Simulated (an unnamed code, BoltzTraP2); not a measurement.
# CdSiN2 (invented, alpha-NaFeO2 type): band edges, effective masses and transport, part 4 of 4

Wanted: the gap, valleys, effective masses and constant-relaxation-time transport of CdSiN2 (invented, alpha-NaFeO2 type).

unnamed code; DFT PBE, scalar-relativistic, plane waves, PAW.

So far, gap on the ground-state mesh (eV): step 2 (a first look on a coarse mesh) 0.585; step 3 (relaxing cell and atoms) 1.02; step 4 (relaxing cell and atoms, k-mesh 12×12×12, smearing width 0.02 eV) 1.01; step 9 (k-mesh 12×12×12, smearing width 0.01 eV, other band count) 1.01. Also hole density-of-states mass at 300 K (m_e): step 10 (Boltzmann transport at constant relaxation time) 2.67.

## 11. BoltzTraP2 (continued)

Resolved: 1.6 or more steps of the interpolation mesh to the thermal or Fermi wavevector, and some 400 points in the thermal shell; interpolated between the rows of .condtens and .halltens to the stated doping; y agrees with x. Transport, by row, the first 40 of 48 rows:

| T (K) | doping (cm^-3, + holes) | mu - E_VBM (eV) | S x (uV/K) | S z (uV/K) | sigma/tau x (1/(Ω m s)) | sigma/tau z (1/(Ω m s)) | kappa_e/tau x (W/(m K s)) | kappa_e/tau z (W/(m K s)) | R_H xyz, B along z (cm³/C) | resolved by the mesh |
| --- | --- | --- | --- | --- | --- | --- | --- | --- | --- | --- |
| 200 | -1.00e21 | 1.803 | -47.9 | -39.5 | 3.02e19 | 1.08e20 | 1.45e14 | 5.45e14 | -0.00661 | no |
| 200 | -3.00e20 | 1.505 | 4.1 | -12.7 | 1.30e19 | 3.90e19 | 6.47e13 | 2.39e14 | -0.0216 | no |
| 200 | -1.00e20 | 1.279 | -22.5 | -54.4 | 5.63e18 | 1.61e19 | 3.42e13 | 8.49e13 | -0.0713 | no |
| 200 | -3.00e19 | 1.124 | -19.8 | -42.7 | 2.52e18 | 6.24e18 | 1.05e13 | 2.31e13 | -0.203 | no |
| 200 | -1.00e19 | 1.05 | -94.3 | -76.4 | 8.03e17 | 2.08e18 | 4.78e12 | 9.06e12 | -0.72 | no |
| 200 | -1.00e18 | 0.9769 | -259.7 | -241.1 | 1.07e17 | 2.14e17 | 2.31e11 | 9.50e11 | -5.81 | no |
| 200 | 1.00e18 | 0.0703 | 558 | 564.2 | 3.23e16 | 7.18e16 | 1.22e11 | 2.72e11 | 5.98 | no |
| 200 | 1.00e19 | 0.0296 | 361.4 | 367.7 | 3.21e17 | 7.16e17 | 1.23e12 | 2.72e12 | 0.601 | no |
| 200 | 3.00e19 | 0.0085 | 270.6 | 276.6 | 9.54e17 | 2.14e18 | 3.70e12 | 8.18e12 | 0.202 | no |
| 200 | 1.00e20 | -0.0193 | 178.3 | 181.8 | 3.11e18 | 7.14e18 | 1.26e13 | 2.80e13 | 0.0612 | no |
| 200 | 3.00e20 | -0.0569 | 107.8 | 106.4 | 9.10e18 | 2.12e19 | 3.97e13 | 9.12e13 | 0.0207 | no |
| 200 | 1.00e21 | -0.1329 | 57.4 | 56.8 | 2.99e19 | 6.91e19 | 1.40e14 | 3.26e14 | 0.0062 | no |
| 400 | -1.00e21 | 1.792 | -60.1 | -41.1 | 3.01e19 | 1.09e20 | 3.38e14 | 1.15e15 | -0.00689 | yes |
| 400 | -3.00e20 | 1.502 | -19.1 | -31.5 | 1.30e19 | 4.35e19 | 1.25e14 | 4.45e14 | -0.0215 | no |
| 400 | -1.00e20 | 1.274 | -44.4 | -55.3 | 6.19e18 | 1.71e19 | 6.00e13 | 1.66e14 | -0.0639 | no |
| 400 | -3.00e19 | 1.118 | -81.8 | -94.7 | 2.33e18 | 5.72e18 | 2.07e13 | 5.05e13 | -0.212 | no |
| 400 | -1.00e19 | 1.036 | -151.3 | -159.6 | 8.71e17 | 1.98e18 | 6.88e12 | 1.65e13 | -0.629 | no |
| 400 | -1.00e18 | 0.9322 | -329.7 | -339.5 | 9.46e16 | 2.04e17 | 6.55e11 | 1.59e12 | -6.17 | no |
| 400 | 1.00e18 | 0.1768 | 655.5 | 658 | 3.07e16 | 7.05e16 | 2.34e11 | 5.39e11 | 6.15 | no |
| 400 | 1.00e19 | 0.0968 | 457.7 | 460.1 | 3.07e17 | 7.05e17 | 2.35e12 | 5.42e12 | 0.615 | no |
| 400 | 3.00e19 | 0.0574 | 364.3 | 366.5 | 9.20e17 | 2.11e18 | 7.08e12 | 1.63e13 | 0.205 | no |
| 400 | 1.00e20 | 0.011 | 264.6 | 266.2 | 3.05e18 | 7.03e18 | 2.38e13 | 5.53e13 | 0.0618 | no |
| 400 | 3.00e20 | -0.0406 | 180.1 | 181.1 | 9.05e18 | 2.10e19 | 7.33e13 | 1.72e14 | 0.0207 | no |
| 400 | 1.00e21 | -0.1252 | 103.1 | 105.5 | 2.97e19 | 6.92e19 | 2.57e14 | 6.13e14 | 0.00621 | no |
| 600 | -1.00e21 | 1.775 | -79.5 | -55.5 | 3.05e19 | 1.08e20 | 5.50e14 | 1.76e15 | -0.00684 | yes |
| 600 | -3.00e20 | 1.495 | -35.9 | -48.6 | 1.28e19 | 4.38e19 | 1.93e14 | 6.58e14 | -0.0217 | yes |
| 600 | -1.00e20 | 1.265 | -65.8 | -78.4 | 6.10e18 | 1.71e19 | 8.07e13 | 2.38e14 | -0.0638 | no |
| 600 | -3.00e19 | 1.105 | -122.5 | -135.4 | 2.24e18 | 5.59e18 | 2.74e13 | 7.21e13 | -0.213 | no |
| 600 | -1.00e19 | 1.011 | -196.8 | -210.1 | 8.19e17 | 1.93e18 | 9.21e12 | 2.36e13 | -0.635 | no |
| 600 | -1.00e18 | 0.8735 | -384.1 | -397.4 | 8.63e16 | 1.97e17 | 9.14e11 | 2.31e12 | -6.31 | no |
| 600 | 1.00e18 | 0.2977 | 712.6 | 715.3 | 3.00e16 | 6.98e16 | 3.50e11 | 8.29e11 | 6.19 | yes |
| 600 | 1.00e19 | 0.1782 | 514.7 | 517.4 | 3.00e17 | 6.98e17 | 3.50e12 | 8.26e12 | 0.619 | yes |
| 600 | 3.00e19 | 0.1202 | 420.7 | 423.3 | 9.01e17 | 2.09e18 | 1.05e13 | 2.49e13 | 0.206 | yes |
| 600 | 1.00e20 | 0.0541 | 319.1 | 321.7 | 2.99e18 | 6.96e18 | 3.53e13 | 8.35e13 | 0.062 | yes |
| 600 | 3.00e20 | -0.0136 | 230.2 | 232.8 | 8.92e18 | 2.08e19 | 1.08e14 | 2.55e14 | 0.0207 | yes |
| 600 | 1.00e21 | -0.1112 | 143.6 | 146.7 | 2.92e19 | 6.89e19 | 3.75e14 | 8.90e14 | 0.00621 | yes |
| 800 | -1.00e21 | 1.753 | -97.9 | -72.2 | 3.08e19 | 1.06e20 | 7.68e14 | 2.34e15 | -0.00679 | yes |
| 800 | -3.00e20 | 1.481 | -56.2 | -68.3 | 1.26e19 | 4.31e19 | 2.79e14 | 8.94e14 | -0.022 | yes |
| 800 | -1.00e20 | 1.252 | -87.1 | -102.7 | 5.88e18 | 1.68e19 | 1.02e14 | 3.09e14 | -0.0648 | no |
| 800 | -3.00e19 | 1.085 | -154.2 | -169.7 | 2.12e18 | 5.46e18 | 3.31e13 | 9.30e13 | -0.216 | no |

Where its mesh resolves the carriers it lies within 1 µV/K of the own sums, in the mean over directions.

## 12. Another input tried, k-mesh 12×12×12

In this try the input is made faulty on purpose, to show what that does.

An input tried on the way.

This step: DFT PBE, scalar-relativistic, plane waves, PAW (unnamed code).

Input file input.yaml:

```yaml
crystal:
  lattice:
    - [1.4607639066, 0.8433724347, 5.5414494718]
    - [-1.4607639066, 0.8433724347, 5.5414494718]
    - [0.0, -1.6867448694, 5.5414494718]
  atoms:
    - { symbol: Cd, position: [1.0, 0.0, 0.0] }
    - { symbol: Si, position: [0.5, 0.5, 0.5] }
    - { symbol: "N", position: [0.2255594622, 0.2255594622, 0.2255594622] }
    - { symbol: "N", position: [0.7744405378, 0.7744405378, 0.7744405378] }
kpoints:
  mp_grid: { grid: [12, 12, 12] }
hamiltonian:
  xc: pbe
scf:
  occupations: { method: fermi_dirac, width: 0.05, conduction_electrons: -0.2 }
output:
  forces: true
  stress: true
  eigenvalues: true
```

The run is started by

```sh
$ dft run input.yaml --threads 2 --pin off --max-ram 5120MiB --backend cpu --events-out ev --progress --plain --runs-dir out
```

Numbers of over 12 decimals in the logs are rounded to 6 here.

Output:

```text
Error: invalid value for `scf.occupations.conduction_electrons`: must be finite and ≥ 0.01; got -0.2
```

Run time: 0.02 s. Hardware: 2 threads of Arm Neoverse V2, shared host; peak memory 0.03 GiB.

The input was rejected at the start.

The program's message: “Error: invalid value for `scf.occupations.conduction_electrons`: must be finite and ≥ 0.01; got -0.2”

The fault put into the input: a negative number of excited electrons.

## 13. Another input tried

In this try the input is made faulty on purpose, to show what that does.

input.yaml, as its differences from that of step 12:

```diff
@@ -15,3 +15,3 @@
 scf:
-  occupations: { method: fermi_dirac, width: 0.05, conduction_electrons: -0.2 }
+  occupations: { method: fixed }
 output:
@@ -20 +20,5 @@
   eigenvalues: true
+phonons:
+  method: dfpt
+  qpoints: [[0, 0, 0]]
+  electron_phonon_deformation_potentials: { window_half_width: 1.0 }
```

Output:

```text
Error: phonons.electron_phonon_deformation_potentials: without scf.occupations: <smearing|tetrahedron|explicit> — under fixed occupations the pass over k and k+q converges the filled bands alone, so the bands above them are not fit to be written, and the export is of the bands about the Fermi level of a smeared state; use a smeared scf.occupations method
```

Elapsed: 0.02 s, on 2 threads; peak memory 0.031 GiB.

The program refused the input before any cycle.

The program's message: “Error: phonons.electron_phonon_deformation_potentials: without scf.occupations: <smearing|tetrahedron|explicit> — under fixed occupations the pass over k and k+q converges the filled bands alone, so t …”

The fault put into the input: the export needs empty bands converged at k and k + q, which fixed occupations do not give.

## 14. Summary of results

```
gap                                                      : 0.975 eV, indirect
valence-band maximum                                     : Γ–S0 at 0.58
conduction-band minimum                                  : Γ
electron masses (mₑ)                                     : 0.126, 0.265, 0.265
hole masses (mₑ)                                         : 0.326, 1.01, 1.49
hole valleys                                             : 6
Seebeck coefficient at 300 K, n-type 1e19 cm⁻³ (x, y, z) : -120, -120, -128 µV/K
Seebeck coefficient at 300 K, p-type 1e19 cm⁻³ (x, y, z) : 420, 420, 420 µV/K
```

What this shows: CdSiN2 (invented, alpha-NaFeO2 type) has an indirect gap of 0.98 eV at this level, from Γ–S0 at 0.58 to Γ, with conductivity masses of 0.19 mₑ (from the curvature) for electrons and 0.64 mₑ for holes. The conduction valley is anisotropic: its heaviest mass is 2.1 times its lightest. At 1e20 cm⁻³ and 300 K the power factor over τ is larger for holes, by a factor of 17; equal relaxation times are assumed, which favours heavy bands. At low doping and high temperature, carriers excited across this gap cut the Seebeck coefficient and raise the Lorenz number. BoltzTraP2 and the finer own interpolation differ by 0 µV/K in the median over 8 shared points, 1 at most. Between 1e17 and 1e18 cm⁻³ the Seebeck coefficient of holes falls by 198 µV/K, the (k/e) ln 10 = 198 µV/K a decade of a non-degenerate gas. Semilocal functionals usually give gaps that are too small, and light masses that are too light along with them. Spin–orbit coupling is left out, which can shift and split bands of the heavier elements. The structure was built on a prototype and is not known to exist; its stability against other structures was not tested. Heavy hole masses rest on level differences of a few meV, which the changing plane-wave count disturbs at this cutoff; they can be off by a quarter.

[Launcher and loader lines and one remark on files are left out of these logs.]

[Logs are printed without paths, hosts, clocks, repeated set-up lines and the standing remarks that a program may print on its own settings, such as how far it seeks lower states.]

[Hosts, paths, dates, database ids (printed as entryN), source tags and the programs' standing remarks are cut or masked in the printed files.]
